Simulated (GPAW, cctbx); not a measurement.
# Bonding in ZnGaSN as X-rays see it

Question: by how much does bonding change the X-ray structure factors of ZnGaSN, how firmly does DFT give the change, and what does a routine refinement make of it?

The cell comes from substitution in a known structure type and wasn't matched to any measured phase. All numbers below are calculated.

## Step 1: Relax the structure

The density hangs on the geometry, so cell and atoms are relaxed first, with the symmetry held. The cutoff is set higher than for the density because stress converges slowly with plane waves.

Settings: GPAW 26.7.0, PBE, 900 eV, 4×3×3 k-points (along the axes of the calculation cell), Fermi–Dirac width 0.05 eV, BFGS to 0.03 eV/Å.

```text
cell
1.0
    -3.539000000    0.000000000    0.000000000
     0.000000000    0.000000000   -5.803000000
     0.000000000   -6.209000000    0.000000000
Ga Zn S N
2 2 2 2
Direct
0.000000000 0.499900000 0.342700000
0.000000000 0.999900000 0.657300000
0.500000000 0.006300000 0.182900000
0.500000000 0.506300000 0.817100000
0.500000000 0.604100000 0.184400000
0.500000000 0.104100000 0.815600000
0.000000000 0.132800000 0.328900000
0.000000000 0.632800000 0.671100000
```

```console
$ OMP_NUM_THREADS=1 mpirun -n 4 gpaw python run.py > gpaw.log
```

```text
BFGS:    0      -33.984891        6.274338
BFGS:    1      -35.378805        4.131183
BFGS:    2      -36.521035        1.150038
BFGS:    3      -36.664502        0.757518
...
BFGS:   18      -36.807068        0.050420
BFGS:   19      -36.807354        0.045507
BFGS:   20      -36.807496        0.025607
cell  3.5580 5.7609 6.2349  90.00 90.00 90.00
volume 127.801 A^3, largest force 0.020 eV/A, largest stress 0.19 GPa
```

After 20 steps the volume has changed by +0.2 % and the energy by -2.823 eV; the largest stress left is 0.19 GPa. It took 3.5 min on 4 cores of AMD EPYC 9B45 (Zen 5) (shared host), peak memory 1.7 GiB.

Relaxed structure: Pmc2_1 (no. 26), a = 3.5580 Å, b = 6.2349 Å, c = 5.7609 Å, α = 90.00°, β = 90.00°, γ = 90.00°.

```csv
atom,mult.,x,y,z
Ga1,2,0,0.6251,0.4649
Zn1,2,1/2,0.7865,0.0349
S1,2,1/2,0.8303,0.6178
N1,2,0,0.6519,0.1254
```

## Step 2: The all-electron density

X-rays see the whole electron density, so the PAW density is rebuilt with its core regions. Subtracting spherical free atoms from the same code cancels the cores and leaves the deformation density Δρ, the part due to bonding.

Settings: PBE, 550 eV, 5×4×3 k-points (along the axes of the calculation cell), Fermi–Dirac width 0.05 eV; primitive cell of 8 atoms.

```console
$ OMP_NUM_THREADS=1 mpirun -n 4 gpaw python run.py > gpaw.log
```

```text
|iter:   1|       0s |  -40.821689 | +0.35 |       |
|iter:   2|       1s |  -39.428430 | -1.28 | -0.90 |
|iter:   3|       1s |  -36.235988 | -0.78 | -0.95 |
...
|iter:   9|       5s |  -36.195387c| -6.37 | -3.98 |
|iter:  10|       5s |  -36.195388c| -7.32 | -4.62c|
|iter:  11|       6s |  -36.195388c| -8.07c| -4.93c|
```

```text
grid (40, 64, 70)  electrons 168.000  moved by bonding 1.988 e
deformation density beyond 0.5 A of the nuclei: max 0.230, min -0.114 e/A^3
atom        x       y       z   Voronoi charge  moment
Ga1    0.0000  0.5351  0.3749      0.344       0.00
Ga2    0.0000  0.0351  0.6251      0.344       0.00
Zn3    0.5000  0.9651  0.2135      0.372       0.00
Zn4    0.5000  0.4651  0.7865      0.372       0.00
S 5    0.5000  0.3822  0.1697     -0.227       0.00
S 6    0.5000  0.8822  0.8303     -0.227       0.00
N 7    0.0000  0.8746  0.3481     -0.489       0.00
N 8    0.0000  0.3746  0.6519     -0.489       0.00
mean inner potential of superposed free atoms 15.311 V
total magnetic moment 0.000 muB
```

Deformation density in a plane through the shortest contact of the Ga atom at the origin, in 0.01 e/Å³ (clipped at ±99); x from -1.6 to 3.6 Å, y from 2.4 down to -2.4 Å:

```text
  4   6  15  16   4  -3  -6  -5  -3  -1  -1  -1  -1  -1  -1  -1
  6   .   .  18  12   2  -2  -3  -2  -2  -1  -1  -1  -1  -1  -1
 16   .   .  11  10   3  -1  -2  -2  -2  -1  -1  -1  -1  -1  -1
  6   6  13  18  12   1  -3  -3  -1   0   1   1   1   0  -1  -1
  3   7  14  12   1  -5  -6  -2   2   4   5   8   6   2   0  -1
 -1   0  -1  -5   0   .  -7   0  12   8   .  18   9   4   0  -1
 -2  -4  -7  -4   .   .   0   1  19  16   .   .   6   4   0  -1
 -2  -4  -6  -8  -2   .  -6   1  14  13   .  13  11   5  -1  -2
 -2  -2  -3  -5  -7  -7  -6  -1   4   9  14  18  12   1  -4  -4
 -1  -1  -1  -1  -3  -4  -4  -3   0   1   3   0  -6  -6  -7  -6
 -1  -1  -1  -1  -1  -2  -2  -2  -2  -3  -6  -6   .   .  -4  -7
 -1  -1  -1  -1  -1  -2  -2  -2  -2  -2  -4  -6   .   .  -4  -7
 -1  -1  -1  -1  -1  -1  -1  -1   1   4   7   1  -6  -6  -7  -6
```

Atoms in or within 0.15 Å of the plane: Ga (0.0, 0.0), Ga (2.7, -1.8), N (-1.1, 1.6), N (2.0, 0.0) Å. Dots mark points within about 0.45 Å of a nucleus; large values next to them are atomic features.

N gains most (-0.49 e) and Zn loses most (+0.37 e), as electronegativity suggests. Such charges fall far short of formal ones, since overlapping free atoms already put density on their neighbours. Along the shortest contact from the Ga atom at the map's origin, Ga–N at 1.96 Å, Δρ is +0.12 e/Å³ at the midpoint and highest, +0.20, 1.38 Å from Ga (points within 0.5 Å of a nucleus left out): the build-up leans to one atom, as in a polar bond or on the flank of an anion. At the midpoints of other shortest contacts it is +0.08 (Zn–N, 2.04 Å), +0.10 (Ga–S, 2.36 Å), +0.07 (Zn–S, 2.42 Å) and +0.02 (Ga–Zn, 3.15 Å) e/Å³. Point values carry grid noise of about 0.01 e/Å³. The run needed 11 iterations, 12 s.

## Step 3: Structure factors

The Fourier components of Δρ, added to those of the free atoms, give the static X-ray structure factors; the Mott–Bethe relation turns them into the Fourier components V of the potential that fast electrons feel.

```text
static structure factors of the conventional cell: F in electrons, V (Mott-Bethe) in volts
   h  k  l      d  |F| table  |F| free   |F| DFT   change   |V| free  |V| DFT  change %
   0  1  0  6.2349    21.748    21.707    21.855    0.149     1.521    1.313    -13.6
   0  1  1  4.2312    11.275    11.238    11.363    0.125     0.624    0.616     -1.2
   1  0  0  3.5580    13.354    13.396    12.917   -0.479     1.182    1.400     18.4
   0  2  0  3.1174    62.759    62.720    63.165    0.445     4.492    4.337     -3.5
   1  1  0  3.0902    66.665    66.659    67.220    0.561     4.909    4.717     -3.9
   0  0  2  2.8805   100.198   100.131   100.413    0.282     6.599    6.451     -2.2
   0  2  1  2.7418    56.818    56.782    56.425   -0.357     3.087    3.080     -0.2
   1  1  1  2.7232    64.203    64.111    63.570   -0.540     3.111    3.174      2.0
   0  1  2  2.6149    33.082    33.103    32.726   -0.377     1.931    2.026      4.9
   1  2  0  2.3447    51.189    51.054    50.961   -0.093     2.968    2.986      0.6
   1  0  2  2.2388    53.058    52.982    52.559   -0.423     3.031    3.107      2.5
   1  2  1  2.1718    35.106    35.091    34.929   -0.162     1.926    1.958      1.6
   0  2  2  2.1156    49.298    49.102    49.140    0.038     2.923    2.915     -0.3
   1  1  2  2.1070    40.762    40.623    40.631    0.008     2.271    2.260     -0.5
```

The largest X-ray change is +0.56 e on 110, 0.8 % of |F|. For electrons V goes as (Z − F)/g², so a change of F counts against Z − F, which is small at low angle and wherever the atoms' terms cancel: |V| of 100 moves by +18.4 % (1.18 to 1.40 V) against -3.6 % in |F|. The tabulated Hartree–Fock atoms differ from the free DFT atoms by up to 0.20 e, so the choice of reference atom matters too.

## Step 4: Which functional?

The same geometry is run with other functionals, to see whether the bonding signal is larger than the spread between approximations. Free atoms are LDA for LDA and PBE otherwise; meta-GGAs and hybrids keep PBE cores. Any other changed setting is in the row's label.

| run | ΔF 110 (e) | ΔF 111 (e) | ΔF 100 (e) | q(N) (e) | moved (e) | time |
| --- | --- | --- | --- | --- | --- | --- |
| PBE | +0.561 | -0.540 | -0.479 | -0.489 | 1.988 | 12 s |
| LDA | +0.512 | -0.521 | -0.490 | -0.470 | 1.891 | 11 s |
| r2SCAN | +0.580 | -0.544 | -0.499 | -0.524 | 2.163 | 20 s |

At the base's settings ΔF(110) spans +0.512 to +0.580 e, a spread of 12 % of the PBE value; over the three listed reflections the spread is at most 12 %, so sign and size hold across the functionals. Times are from shared hosts.

## Step 5: Refining ordinary atoms against data with bonding

Routine crystallography fits spherical atoms. To see the bias, intensities are simulated from tabulated atoms plus the DFT change ΔF, so that bonding alone can misfit (8156 reflections of the full sphere, merged to the counts below, to 0.4 Å, 1 % proportional noise plus counting noise, assumed isotropic U as listed, Δρ smeared by the mean U) and refined with cctbx over different ranges.

| range | data | R1 | GooF | U Ga1 (true 0.0032) | U Zn1 (true 0.0033) | U S1 (true 0.004) | U N1 (true 0.005) | largest shift (Å) | Δρ max, min (e/Å³) |
| --- | --- | --- | --- | --- | --- | --- | --- | --- | --- |
| all data | 2266 | 0.0079 | 1.00 | 0.0032 | 0.0033 | 0.0040 | 0.0050 | 0.0006 | 0.32, -0.30 |
| low resolution, d > 0.84 | 269 | 0.0053 | 1.16 | 0.0031 | 0.0032 | 0.0041 | 0.0055 | 0.0030 | 0.14, -0.11 |
| high order, d < 0.75 | 1897 | 0.0090 | 0.97 | 0.0032 | 0.0033 | 0.0040 | 0.0050 | 0.0008 | 0.29, -0.26 |
| occupancies free, d > 0.7 | 448 | 0.0054 | 1.07 | 0.0032 | 0.0033 | 0.0037 | 0.0057 | 0.0019 | 0.17, -0.18 |

With all data GooF is 1.00, so at this noise the bonding hardly shows; the top residual peak, near noise level, lies 1.15 Å from Ga and 1.85 Å from S. No U is off by more than 3 s.u. at low resolution. With Ga1 held at 1 and the scale free, the other occupancies refine to Zn1 0.999(0.002), S1 0.990(0.003) and N1 1.006(0.008), on sites that are all full: they absorb part of the misfit, and only ratios to the fixed site mean anything.

## Step 6: Answer

Bonding moves 1.99 e in the primitive cell of ZnGaSN and changes the structure factors of the conventional cell in the table above by at most 0.56 e (110, 0.8 %), and among reflections above 2 % of the strongest by up to 3.6 % (100). The shortest bond, Ga–N, has Δρ = +0.12 e/Å³ at its midpoint, on a slope that rises towards one atom. At the base's settings ΔF(110) spans +0.512 to +0.580 e, a spread of 12 % of the PBE value; over the three listed reflections the spread is at most 12 %, so sign and size hold across the functionals. With all data GooF is 1.00, so at this noise the bonding hardly shows. Limits: static density, frozen cores, no spin–orbit coupling.

[Outputs are excerpts: Python notices, other lines and further rows are left out; steps that failed or that the build refused (PBEsol, TPSS) are not shown.]

[Logs are printed without paths, hosts, clocks, repeated set-up lines and the standing remarks that a program may print on its own settings, such as how far it seeks lower states.]
